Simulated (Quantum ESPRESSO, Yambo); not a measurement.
## HfS2 (1T monolayer): G0W0 in Yambo against the screening cutoff

How does the gap of HfS2 (1T monolayer) converge in the screening cutoff?

Main program and level: Yambo 5.3.0; PBE and many-body steps on it, plane waves.

### 1. The structure

The cell holds 3 atoms: 1 Hf and 2 S. Cell: a = 3.654 Å, b = 3.654 Å, c = 16.000 Å, α = 90.0°, β = 90.0°, γ = 120.0°. It derives from  ([{'formula': 'HfS2', 'spacegroup': 164, 'source': 'prototype of the bulk crystal'}]). Vacuum lies along c.

Structure file:

```xyz
3
Lattice="3.6538 0.0000 0.0000 -1.8269 3.1643 0.0000 0.0000 0.0000 16.0000" Properties=species:S:1:pos:R:3
Hf    0.0000    0.0000    8.0000
S     0.0000    2.1095    9.4429
S     1.8269    1.0548    6.5571
```

The structure was relaxed with PBE. The runs that relaxed it are not among those shown. Spin-orbit coupling is left out unless a step names it.

### 2. 1.25 Ha

This step: Yambo 5.3.0; G0W0 on PBE, plane waves, norm-conserving pseudopotentials.

Now the one-shot GW correction: screening in the RPA, then the self-energy of the levels asked for.

File gw7.in:

```
HF_and_locXC
gw0
dyson
ppa
em1d
rim_cut
rim_w
RandQpts= 3000000
RandGvec= 100 RL
CUTGeo= "slab z"
RandGvecW= 9 RL
EXXRLvcs= 50 Ry
VXCRLvcs= 200 Ry
Chimod= "HARTREE"
% BndsRnXp
 1 | 102 |
%
NGsBlkXp= 2.5 Ry
% LongDrXp
 1 | 1 | 0 |
%
% GbndRnge
 1 | 102 |
%
DysSolver= "n"
ExtendOut
PPAPntXp= 27.21138 eV
% QPkrange
 1 | 1 | 11 | 14 |
 4 | 4 | 11 | 14 |
%
```

Run with:

```sh
$ OMP_NUM_THREADS=2 mpirun -n 4 yambo -F gw7.in -J gw7 -C gw7 > gw7.log
```

Output:

```text
 Yambo, version 5.3.0

 [02] CORE Variables Setup
 =========================

  [... cell, symmetries and grids as in the set-up ...]

  [02.05] Energies & Occupations
  ==============================

  [X] === General ===
  [X] Electronic Temperature                        :  0.000000  0.000000 [eV K]
  [X] Bosonic    Temperature                        :  0.000000  0.000000 [eV K]
  [X] Finite Temperature mode                       : no
  [X] El. density                                   :  0.12974E+24 [cm-3]
  [X] Fermi Level                                   : -1.511710 [eV]

  [X] === Gaps and Widths ===
  [X] Conduction Band Min                           :  1.346207 [eV]
  [X] Valence Band Max                              :  0.000000 [eV]
  [X] Filled Bands                                  :  12
  [X] Empty Bands                                   :    13   370
  [X] Direct Gap                                    :  2.102970 [eV]
  [X] Direct Gap localized at k                     :  1
  [X] Indirect Gap                                  :  1.346207 [eV]
  [X] Indirect Gap between kpts                     :   1   4
  [X] Last valence band width                       :  1.718068 [eV]
  [X] 1st conduction band width                     :  1.458940 [eV]

 [03] Transferred momenta grid and indexing
 ==========================================

 IBZ Q-points                                      :   7
 BZ  Q-points                                      :   36

 K/Q-points units:
 rlu = crystal or reduced units; cc = cartesian coordinates; iku = interal k-units

 Q [1]          [rlu]:  0.000000  0.000000  0.000000
 Q [2]          [rlu]: -0.14151E-18  0.16667       0.0000
 Q [3]          [rlu]: -0.28301E-18  0.33333       0.0000
 Q [4]          [rlu]:  0.42452E-18 -0.50000       0.0000
 Q [5]          [rlu]:  0.166667  0.166667  0.000000
 Q [6]          [rlu]:  0.166667  0.333333  0.000000
 Q [7]          [rlu]:  0.333333  0.333333  0.000000

 [04] Coloumb potential Random Integration (RIM)
 ===============================================

 Performing RIM of v_slab

  [04.01] RIM initialization
  ==========================

  * Diagonal components only detected *

  8 x (sBL volume)        :  0.044156 [a.u.]
  sBZ random points       :  3000000
  Points outside the sBZ  :  24000829
  RL volume               :  0.198702 [a.u.]
  Integrated volume       :  0.198695 [a.u.]

  [04.02] RIM integrals
  =====================

  Gamma point sphere radius             :  0.041121 [a.u.]
  Points outside the sphere             :  2398884
  [Int_sBZ(q=0) 1/q^2]*(Vol_sBZ)^(-1/3) =:  7.558993
                                 should be <:  7.795600

  Summary of Coulomb integrals for non-metallic bands |Q|[au] RIM/Bare

  Q [1] 0.100000E-4 0.969649 * Q [2] 0.175127 1.032482
  Q [5] 0.303329 1.033839 * Q [3] 0.350254 1.028961
  Q [6] 0.463343 1.019135 * Q [4] 0.525382 1.015247
  Q [7] 0.606659 1.011640
  Non-periodic chartesian directions : none
  Optical renormalization            :  30.23562 [au]
  Polarizability dimension           : length

 [05] Coloumb potential CutOffslab
 =================================

 Cut directionsZ
 Slab Cutoff:Z
 Symmetry test passed : yes

 [06] Dipoles
 ============

  [06.01] Setup: observables and procedures
  =========================================

  [WARNING] [x,Vnl] slows the Dipoles computation. To neglect it rename the ns.kb_pp file

 [07] Dynamic Dielectric Matrix (PPA)
 ====================================

 [WR./gw7//ndb.pp]---------------------------------------------------------------
  Brillouin Zone Q/K grids (IBZ/BZ)                :    7   36    7   36
  RL vectors                                       :   9475 [WF]
  Coulomb cutoff potential                         : slab z
  Electronic Temperature                           :  0.000000 [K]
  Bosonic    Temperature                           :  0.000000 [K]
  PPA    diel. fun.  energies                      : Perdew, Burke & Ernzerhof(X)+Perdew, Burke & Ernzerhof(C)
[...]
RL vectors in the sum                            :   9475
  [r,Vnl] included                                 : yes
  Field direction                                  :  0.707107E-5  0.707107E-5   0.00000
  BZ energy Double Grid                            : no
  BZ energy DbGd points                            : 0
  BZ Q point size factor                           : -1.000000
  X Optical Averaged directions                    : none

 [08] Local Exchange-Correlation + Non-Local Fock
 ================================================

 [VXC] Plane waves :   59669
 [EXS] Plane waves :   7491

 QP @ state[ 1 ] K range:  1  1
 QP @ state[ 1 ] b range:  11  14
 QP @ state[ 2 ] K range:   4   4
 QP @ state[ 2 ] b range:  11  14

 [xc] Functional : Perdew, Burke & Ernzerhof(X)+Perdew, Burke & Ernzerhof(C)
 [xc] LIBXC used to calculate xc functional
  PP Number of Atomic Species                      :  2
  NLCC RL compoments                               :   59669
  PP Number of Atomic Species                      :  2
  NLCC RL compoments                               :   59669

 [xc] E_xc :  -10.51335 [Ha]
      E_xc :  -21.02671 [Ry]

  Local XC kind (lXC) : Perdew, Burke & Ernzerhof(X)+Perdew, Burke & Ernzerhof(C)
  Non-Local XC kind (nlXC) : Hartree-Fock

  Corrections @ K [1] :  [eV]
 <11|nlXC|11> = -16.01754  0.13188E-16 <11|lXC|11> = -13.58853  0.47204E-16
 <12|nlXC|12> = -16.01755  0.13767E-16 <12|lXC|12> = -13.58853  0.23602E-16
 <13|nlXC|13> = -7.916907  0.11484E-17 <13|lXC|13> = -13.30466  0.56645E-15
 <14|nlXC|14> = -7.916899  0.29033E-17 <14|lXC|14> = -13.30466 -0.37763E-15

  Corrections @ K [4] :  [eV]
 <11|nlXC|11> = -15.80817  0.65561E-17 <11|lXC|11> = -12.60520  0.47204E-16
 <12|nlXC|12> = -16.18649 -0.10398E-17 <12|lXC|12> = -13.17701  0.18882E-15
 <13|nlXC|13> = -7.892183  0.31172E-17 <13|lXC|13> = -12.36421 -0.16521E-15
 <14|nlXC|14> = -7.924338  0.79638E-18 <14|lXC|14> = -14.58429 -0.18882E-15

 [09] Dyson equation: Newton solver
 ==================================

  [09.01] RIM-W interpolation
  ===========================

  [WARNING] RIM-W works only for 2D semiconductors with slab cutoff
  Found compatible q grid: 2D
  q_min[ 1 ]:  0.16667      0.38424E-11   0.0000     [rlu]
   0.166667  0.083333  0.000000 [iku]
  q_min[ 2 ]:  0.60819E-11  0.16667       0.0000     [rlu]
   0.60819E-11  0.16667       0.0000     [iku]
  G-vectors :   9
  G-vectors loaded:   63
  Number of interpolated frequencies:  2

  Evaluating coefficients q = 0
  Evaluating coefficients q = 0

  [09.02] RIM-W integrals
  =======================

  8 x (sBL volume)        :  0.044156 [a.u.]
  sBZ random points       :  3000000
  Points outside the sBZ  :  24000829
  RL volume               :  0.198702 [a.u.]
  Integrated volume       :  0.198695 [a.u.]

  [09.03] RIM integrals
  =====================

  Comparison between head Wc = W - v averages: < Wc > [au] RIM-W/RIM

   < -Wc [Q = 1] > 0.318234E-1 0.372370E-4 * < -Wc [Q = 2] > 0.004687 0.004502
   < -Wc [Q = 3] > 0.844481E-3 0.827975E-3 * < -Wc [Q = 4] > 0.290732E-3 0.287163E-3
   < -Wc [Q = 5] > 0.001229 0.001199 * < -Wc [Q = 6] > 0.407583E-3 0.402661E-3
   < -Wc [Q = 7] > 0.197241E-3 0.195528E-3

  Comparison between head Wc = W - v averages: < Wc > [au] RIM-W/RIM

   < -Wc [G = 1,G`=0] > 0.318234E-1 0.372370E-4 * < -Wc [G = 2,G`=0] >-0.002132 0.000000
   < -Wc [G = 3,G`=0] >-0.002132 0.000000 * < -Wc [G = 4,G`=0] > 0.501118E-4  0.00000
   < -Wc [G = 5,G`=0] > 0.500924E-4  0.00000 * < -Wc [G = 6,G`=0] > 0.116361E-3  0.00000
   < -Wc [G = 7,G`=0] > 0.116396E-3  0.00000 * < -Wc [G = 8,G`=0] >-0.335696E-4  0.00000
   < -Wc [G = 9,G`=0] >-0.335757E-4  0.00000

 [10] G0W0 (W PPA)
 =================

 [  GW  ] Bands range     :    1  102
 [GW/PPA] G damping       :  0.100000 [eV]

 QP @ state[ 1 ] K range:  1  1
 QP @ state[ 1 ] b range:  11  14
 QP @ state[ 2 ] K range:   4   4
 QP @ state[ 2 ] b range:  11  14

  Sc/G bands                                       :    1  102
  Sc/G damping                                     :  0.100000 ev
  Sc bands terminator                              : no
  Sx RL components                                 :   7491

  QP @ state[ 1 ] K range                          :  1  1
  QP @ state[ 1 ] b range                          :  11  14
  QP @ state[ 2 ] K range                          :   4   4
  QP @ state[ 2 ] b range                          :  11  14
  GF energies kind                                 : Perdew, Burke & Ernzerhof(X)+Perdew, Burke & Ernzerhof(C)
  GF WF`s kind                                     : Perdew, Burke & Ernzerhof(X)+Perdew, Burke & Ernzerhof(C)
  Xs energies kind                                 : Perdew, Burke & Ernzerhof(X)+Perdew, Burke & Ernzerhof(C)
  Xs WF`s kind                                     : Perdew, Burke & Ernzerhof(X)+Perdew, Burke & Ernzerhof(C)

 [14] Game Over & Game summary
```

Wall time 55 s (4 MPI ranks of Arm Neoverse V1, shared host); peak memory 2.2 GiB.

This step gave:

```
G0W0 gap on the points computed              : 2.831 eV
starting gap on the mesh                     : 1.346 eV
k of the valence top                         : 0, 0, 0
k of the conduction bottom                   : 0, -0.5, 0
least direct G0W0 gap on the computed points : 3.853 eV
Z at the valence top                         : 0.7765
Z at the conduction bottom                   : 0.7817
```

The gap on the mesh goes from 1.35 eV to 2.83 eV, a correction of +1.48 eV.

### 3. 2 Ha

gw8.in, as its differences from gw7.in of step 2:

```diff
@@ -17,3 +17,3 @@
 %
-NGsBlkXp= 2.5 Ry
+NGsBlkXp= 4 Ry
 % LongDrXp
```

Run with:

```sh
$ OMP_NUM_THREADS=2 mpirun -n 4 yambo -F gw8.in -J gw8 -C gw8 > gw8.log
```

Output:

```text
 Yambo, version 5.3.0

 [02] CORE Variables Setup
 =========================

  [... cell, symmetries and grids as in the set-up ...]

  [02.05] Energies & Occupations
  ==============================

  [X] === General ===
  [X] Electronic Temperature                        :  0.000000  0.000000 [eV K]
  [X] Bosonic    Temperature                        :  0.000000  0.000000 [eV K]
  [X] Finite Temperature mode                       : no
  [X] El. density                                   :  0.12974E+24 [cm-3]
  [X] Fermi Level                                   : -1.511710 [eV]

  [X] === Gaps and Widths ===
  [X] Conduction Band Min                           :  1.346207 [eV]
  [X] Valence Band Max                              :  0.000000 [eV]
  [X] Filled Bands                                  :  12
  [X] Empty Bands                                   :    13   370
  [X] Direct Gap                                    :  2.102970 [eV]
  [X] Direct Gap localized at k                     :  1
  [X] Indirect Gap                                  :  1.346207 [eV]
  [X] Indirect Gap between kpts                     :   1   4
  [X] Last valence band width                       :  1.718068 [eV]
  [X] 1st conduction band width                     :  1.458940 [eV]

 [03] Transferred momenta grid and indexing
 ==========================================

 IBZ Q-points                                      :   7
 BZ  Q-points                                      :   36

 K/Q-points units:
 rlu = crystal or reduced units; cc = cartesian coordinates; iku = interal k-units

 Q [1]          [rlu]:  0.000000  0.000000  0.000000
 Q [2]          [rlu]: -0.14151E-18  0.16667       0.0000
 Q [3]          [rlu]: -0.28301E-18  0.33333       0.0000
[...]
RL volume               :  0.198702 [a.u.]
  Integrated volume       :  0.198695 [a.u.]

  [09.03] RIM integrals
  =====================

  Comparison between head Wc = W - v averages: < Wc > [au] RIM-W/RIM

   < -Wc [Q = 1] > 0.316941E-1 0.368770E-4 * < -Wc [Q = 2] > 0.004676 0.004490
   < -Wc [Q = 3] > 0.842330E-3 0.825598E-3 * < -Wc [Q = 4] > 0.289285E-3 0.286196E-3
   < -Wc [Q = 5] > 0.001226 0.001196 * < -Wc [Q = 6] > 0.405930E-3 0.401183E-3
   < -Wc [Q = 7] > 0.195964E-3 0.194536E-3

  Comparison between head Wc = W - v averages: < Wc > [au] RIM-W/RIM

   < -Wc [G = 1,G`=0] > 0.316941E-1 0.368770E-4 * < -Wc [G = 2,G`=0] >-0.002129 0.000000
   < -Wc [G = 3,G`=0] >-0.002129 0.000000 * < -Wc [G = 4,G`=0] > 0.511032E-4  0.00000
   < -Wc [G = 5,G`=0] > 0.510830E-4  0.00000 * < -Wc [G = 6,G`=0] > 0.113829E-3  0.00000
   < -Wc [G = 7,G`=0] > 0.113865E-3  0.00000 * < -Wc [G = 8,G`=0] >-0.329175E-4  0.00000
   < -Wc [G = 9,G`=0] >-0.329238E-4  0.00000

 [10] G0W0 (W PPA)
 =================

 [  GW  ] Bands range     :    1  102
 [GW/PPA] G damping       :  0.100000 [eV]

 QP @ state[ 1 ] K range:  1  1
 QP @ state[ 1 ] b range:  11  14
 QP @ state[ 2 ] K range:   4   4
 QP @ state[ 2 ] b range:  11  14

  Sc/G bands                                       :    1  102
  Sc/G damping                                     :  0.100000 ev
  Sc bands terminator                              : no
  Sx RL components                                 :   7491

  QP @ state[ 1 ] K range                          :  1  1
  QP @ state[ 1 ] b range                          :  11  14
  QP @ state[ 2 ] K range                          :   4   4
  QP @ state[ 2 ] b range                          :  11  14
  GF energies kind                                 : Perdew, Burke & Ernzerhof(X)+Perdew, Burke & Ernzerhof(C)
  GF WF`s kind                                     : Perdew, Burke & Ernzerhof(X)+Perdew, Burke & Ernzerhof(C)
  Xs energies kind                                 : Perdew, Burke & Ernzerhof(X)+Perdew, Burke & Ernzerhof(C)
  Xs WF`s kind                                     : Perdew, Burke & Ernzerhof(X)+Perdew, Burke & Ernzerhof(C)

 [14] Game Over & Game summary
```

Wall time 62 s (4 MPI ranks); peak memory 2.2 GiB.

Numbers from this step:

- G0W0 gap on the points computed: 2.904 eV
- starting gap on the mesh: 1.346 eV
- k of the valence top: 0, 0, 0
- k of the conduction bottom: 0, -0.5, 0
- least direct G0W0 gap on the computed points: 3.905 eV
- Z at the valence top: 0.7651
- Z at the conduction bottom: 0.7768

Against the run before, the gap moves by +0.074 eV.

[end of part 1 of 2]

[Paths, hosts, dates, memory and timing lines, banners, echoed tables and standing remarks are left out of the program output.]

[Logs are printed without paths, hosts, clocks, repeated set-up lines and the standing remarks that a program may print on its own settings, such as how far it seeks lower states.]

[Runs of the session that timed out or met a known fault of the program may be left out.]

[Hosts, paths, dates, database ids (printed as entryN), source tags and the programs' standing remarks are cut or masked in the printed files.]

[This study's Quantum ESPRESSO runs used version 7.5.]
